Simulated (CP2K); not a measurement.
## Near-edge X-ray absorption of tetrachloroethylene by TDDFT

Aim: the absorption lines of gas-phase tetrachloroethylene (C K edge), atom by atom, and how they depend on functional, basis and the core-level correction.

Main program and level: CP2K 2026.2; linear-response TDDFT with core-valence separation, all-electron GAPW.

Report form: the programs' logs are mostly left out.

## (1) The starting structure

Bond lengths: Cl1–C2 1.738 Å, C2–Cl3 1.738 Å, C2–C4 1.344 Å, C4–Cl5 1.738 Å, C4–Cl6 1.738 Å. Angles: Cl1–C2–Cl3 114.8°, Cl1–C2–C4 122.6°, Cl3–C2–C4 122.6°, C2–C4–Cl5 122.6°, C2–C4–Cl6 122.6°, Cl5–C4–Cl6 114.8°.

## (2) Geometry

The start structure is a rough guess, built from the bonding pattern.

run.inp

```
&GLOBAL
  PROJECT mol
  RUN_TYPE GEO_OPT
  PRINT_LEVEL LOW
  PREFERRED_DIAG_LIBRARY SCALAPACK
&END GLOBAL
&MOTION
  &GEO_OPT
    OPTIMIZER BFGS
    MAX_ITER 60
    MAX_FORCE 6.0E-4
    MAX_DR 6.0E-3
    RMS_DR 3.0E-3
  &END GEO_OPT
&END MOTION
&FORCE_EVAL
  &DFT
    BASIS_SET_FILE_NAME BASIS_MOLOPT_UZH
    POTENTIAL_FILE_NAME POTENTIAL_UZH
    CHARGE 0
    &MGRID
      CUTOFF 320
      REL_CUTOFF 40
    &END MGRID
    &SCF
      EPS_SCF 1.0E-6
      MAX_SCF 60
    &END SCF
    &XC
      &XC_FUNCTIONAL PBE
      &END XC_FUNCTIONAL
    &END XC
  &END DFT
  &SUBSYS
    &CELL
      ABC 11 11 11
      PERIODIC XYZ
    &END CELL
    &TOPOLOGY
      &CENTER_COORDINATES
      &END CENTER_COORDINATES
    &END TOPOLOGY
    &COORD
      Cl   -1.977800    0.849700    0.312700
      C    -0.336100    0.554800   -0.176000
      Cl    0.368800    1.805900   -1.155200
      C     0.336100   -0.554800    0.176000
      Cl    1.977800   -0.849700   -0.312700
      Cl   -0.368800   -1.805900    1.155200
    &END COORD
    &KIND Cl
      BASIS_SET TZV2P-MOLOPT-PBE-GTH-q7
      POTENTIAL GTH-PBE-q7
    &END KIND
    &KIND C
      BASIS_SET TZV2P-MOLOPT-PBE-GTH-q4
      POTENTIAL GTH-PBE-q4
    &END KIND
  &END SUBSYS
&END FORCE_EVAL
```

Command:

```sh
> OMP_NUM_THREADS=2 cp2k.psmp -i run.inp -o run.out
```

Wall time 41 s (2 threads of Arm Neoverse V1, shared host); peak memory 0.73 GiB; 69 s of CPU time.

The optimisation converged. Bond lengths (Å): Cl1–C2 1.720, C2–Cl3 1.720, C2–C4 1.356, C4–Cl5 1.720, C4–Cl6 1.720.

## (3) C K edge, PBEh(45%), aug-pc-1

One atom of each bonding pattern is excited: C2 (bonded to C and 2 Cl), counted 2 times.

run.inp

```
&GLOBAL
  PROJECT mol
  RUN_TYPE ENERGY
  PRINT_LEVEL LOW
  PREFERRED_DIAG_LIBRARY SCALAPACK
&END GLOBAL
&FORCE_EVAL
  &DFT
    BASIS_SET_FILE_NAME EMSL_BASIS_SETS
    POTENTIAL_FILE_NAME POTENTIAL
    AUTO_BASIS RI_XAS MEDIUM
    CHARGE 0
    &MGRID
      CUTOFF 300
      REL_CUTOFF 50
      NGRIDS 5
    &END MGRID
    &QS
      METHOD GAPW
    &END QS
    &POISSON
      PERIODIC NONE
      PSOLVER WAVELET
    &END POISSON
    &SCF
      SCF_GUESS ATOMIC
      EPS_SCF 1.0E-07
      MAX_SCF 60
    &END SCF
    &XC
      &XC_FUNCTIONAL
        &HYB_GGA_XC_PBEH
          _BETA 0.45
        &END HYB_GGA_XC_PBEH
      &END XC_FUNCTIONAL
      &HF
        FRACTION 0.45
        &MEMORY
          MAX_MEMORY 3000
        &END MEMORY
      &END HF
    &END XC
    &XAS_TDP
      &DONOR_STATES
        DEFINE_EXCITED BY_INDEX
        ATOM_LIST 2
        STATE_TYPES 1s
        N_SEARCH 22
        LOCALIZE
      &END DONOR_STATES
      TAMM_DANCOFF T
      N_EXCITED 30
      GRID C 150 200
      &KERNEL
        RI_REGION 3
        &XC_FUNCTIONAL
          &HYB_GGA_XC_PBEH
            _BETA 0.45
          &END HYB_GGA_XC_PBEH
        &END XC_FUNCTIONAL
        &EXACT_EXCHANGE
          FRACTION 0.45
        &END EXACT_EXCHANGE
      &END KERNEL
    &END XAS_TDP
    &LOCALIZE
    &END LOCALIZE
  &END DFT
  &SUBSYS
    &CELL
      ABC 12 12 12
      PERIODIC NONE
    &END CELL
    &TOPOLOGY
      &CENTER_COORDINATES
      &END CENTER_COORDINATES
    &END TOPOLOGY
    &COORD
      Cl   -1.963779    0.840535    0.311512
      C    -0.339698    0.558875   -0.178471
      Cl    0.367929    1.790853   -1.147278
      C     0.339698   -0.558875    0.178471
      Cl    1.963779   -0.840535   -0.311512
      Cl   -0.367929   -1.790853    1.147278
    &END COORD
    &KIND Cl
      BASIS_SET aug-pc-1
      POTENTIAL ALL
    &END KIND
    &KIND C
      BASIS_SET aug-pc-1
      POTENTIAL ALL
    &END KIND
  &END SUBSYS
&END FORCE_EVAL
```

Wall time 54 s (2 threads); peak memory 1.5 GiB.

154 basis functions. The leading line of an atom is its first one with 35 % of the strongest within 2.5 eV of its lowest line over the strength cut. The first lines with a strength over 0.0015, states within 0.01 eV together:

```tsv
atom	energy (eV)	states	strength, one atom
C2 (bonded to C and 2 Cl), 2 alike	283.39	1	0.0574
	284.77	1	0.0592
	285.20	1	0.0297
	287.45	1	0.0038
	289.42	1	0.0108
	289.54	1	0.0017
	290.58	1	0.0022
```

On this uncorrected scale the thresholds (GW2X ionisation energy less its shift, from the run below) lie at C2 289.8 eV; lines above them are discretised continuum.

Broadened with Gaussians of full width 0.5 eV, alike atoms added (oscillator strength per eV; rows of zeros left out):

```tsv
E (eV)	sum
282.75	0.002
283.00	0.039
283.25	0.170
283.50	0.190
283.75	0.054
284.00	0.004
284.25	0.012
284.50	0.101
284.75	0.233
285.00	0.195
285.25	0.125
285.50	0.041
285.75	0.004
287.00	0.001
287.25	0.009
287.50	0.014
287.75	0.005
288.00	0.001
289.00	0.007
289.25	0.035
289.50	0.048
289.75	0.019
290.00	0.003
290.25	0.003
290.50	0.013
290.75	0.038
291.00	0.052
291.25	0.027
291.50	0.016
291.75	0.017
292.00	0.011
292.25	0.012
292.50	0.041
292.75	0.053
293.00	0.028
293.25	0.009
293.50	0.003
```

## (4) GW2X correction, C K edge

Changed: GW2X switched on. The orbitals of the earlier run with this functional and basis are copied in, so most of the SCF is skipped.

Edit run.inp of step 3 so:

```diff
@@ -25,3 +25,3 @@
     &SCF
-      SCF_GUESS ATOMIC
+      SCF_GUESS RESTART
       EPS_SCF 1.0E-07
@@ -64,2 +64,4 @@
       &END KERNEL
+      &GW2X
+      &END GW2X
     &END XAS_TDP
```

It took 25 s on 2 threads; peak memory 1.5 GiB.

The closing ENERGY line (-1913.593 Ha) differs from the SCF total energy (-1916.376 Ha); it is printed after the GW2X step and isn't used here.

Against PBEh(45%) in aug-pc-1, the leading line moves by +4.21 eV, to 287.60 eV.

```tsv
atom	GW2X shift (eV)	core ionisation energy (eV)	leading line (eV)	term value (eV)
C2	4.20	293.98	287.60	6.38
```

## (5) Another functional, C K edge

Changed: functional from PBEh(45%) to PBE.

Edit run.inp of step 3 so:

```diff
@@ -31,12 +31,5 @@
       &XC_FUNCTIONAL
-        &HYB_GGA_XC_PBEH
-          _BETA 0.45
-        &END HYB_GGA_XC_PBEH
+        &PBE
+        &END PBE
       &END XC_FUNCTIONAL
-      &HF
-        FRACTION 0.45
-        &MEMORY
-          MAX_MEMORY 3000
-        &END MEMORY
-      &END HF
     &END XC
@@ -56,9 +49,5 @@
         &XC_FUNCTIONAL
-          &HYB_GGA_XC_PBEH
-            _BETA 0.45
-          &END HYB_GGA_XC_PBEH
+          &PBE
+          &END PBE
         &END XC_FUNCTIONAL
-        &EXACT_EXCHANGE
-          FRACTION 0.45
-        &END EXACT_EXCHANGE
       &END KERNEL
```

Wall time 41 s (2 threads); peak memory 1.1 GiB; 58 s of CPU time.

Against PBEh(45%) in aug-pc-1, the leading line moves by -12.43 eV, to 270.96 eV; the strength of C2's goes from 0.0574 to 0.0349. The next line of C2 over the strength cut lies 0.32 eV higher, against 1.38.

## (6) Another basis, C K edge

Changed: basis from aug-pc-1 to pc-1.

Edit run.inp of step 3 so:

```diff
@@ -86,3 +86,3 @@
     &KIND Cl
-      BASIS_SET aug-pc-1
+      BASIS_SET pc-1
       POTENTIAL ALL
@@ -90,3 +90,3 @@
     &KIND C
-      BASIS_SET aug-pc-1
+      BASIS_SET pc-1
       POTENTIAL ALL
```

Run time: 36 s. Hardware: 2 threads; peak memory 1.2 GiB; 53 s of CPU time.

Against PBEh(45%) in aug-pc-1, the leading line moves by -0.13 eV, to 283.26 eV. The next line of C2 over the strength cut lies 1.46 eV higher, against 1.38.

```tsv
atom	energy (eV)	states	strength, one atom
C2 (bonded to C and 2 Cl), 2 alike	283.26	1	0.0584
	284.72	1	0.0620
	285.14	1	0.0307
	287.53	1	0.0055
```

## (7) Full TDDFT, C K edge

Changed: the Tamm–Dancoff approximation dropped. The orbitals of the earlier run with this functional and basis are copied in, so most of the SCF is skipped.

Edit run.inp of step 3 so:

```diff
@@ -25,3 +25,3 @@
     &SCF
-      SCF_GUESS ATOMIC
+      SCF_GUESS RESTART
       EPS_SCF 1.0E-07
@@ -50,3 +50,3 @@
       &END DONOR_STATES
-      TAMM_DANCOFF T
+      TAMM_DANCOFF F
       N_EXCITED 30
```

The job ended after 23 s (2 threads; peak memory 1.5 GiB).

Against PBEh(45%) in aug-pc-1, the leading lines stay where they were.

## (8) The C K edge level by level

```tsv
level	exact exchange (%)	C2 (eV)
PBE	0	270.96
PBEh(45%)	45	283.39
PBEh(45%) + GW2X	45	287.60
```

Leading lines.

## (9) Summary of results

| Property | Result |
| --- | --- |
| C 1s ionisation energy, PBEh(45%) + GW2X | C2 293.98 eV |
| C K edge, leading lines, PBEh(45%) + GW2X | C2 287.60 eV |

In words: At the C K edge the leading line of C2 moves from 271.0 eV (PBE) to 283.4 eV (PBEh(45%)); with GW2X it lies at 287.6 eV (PBEh(45%)). Runs at the Cl K edge aren't shown: these contracted bases don't describe a second-row 1s level, and GW2X moved it by tens of eV. Lines are vertical, at one geometry, with no vibrational structure. GW2X ionisation energies and lines can be off by 1 to 2 eV either way, and a good line position may hide errors that cancel. These values hold no scalar relativity, about 0.1 eV for C 1s. Rydberg lines, and the discretised continuum above threshold, depend on the basis and the box.

[Logs are printed without paths, hosts, clocks, repeated set-up lines and the standing remarks that a program may print on its own settings, such as how far it seeks lower states.]

[Hosts, paths, dates, database ids (printed as entryN), source tags and the programs' standing remarks are cut or masked in the printed files.]
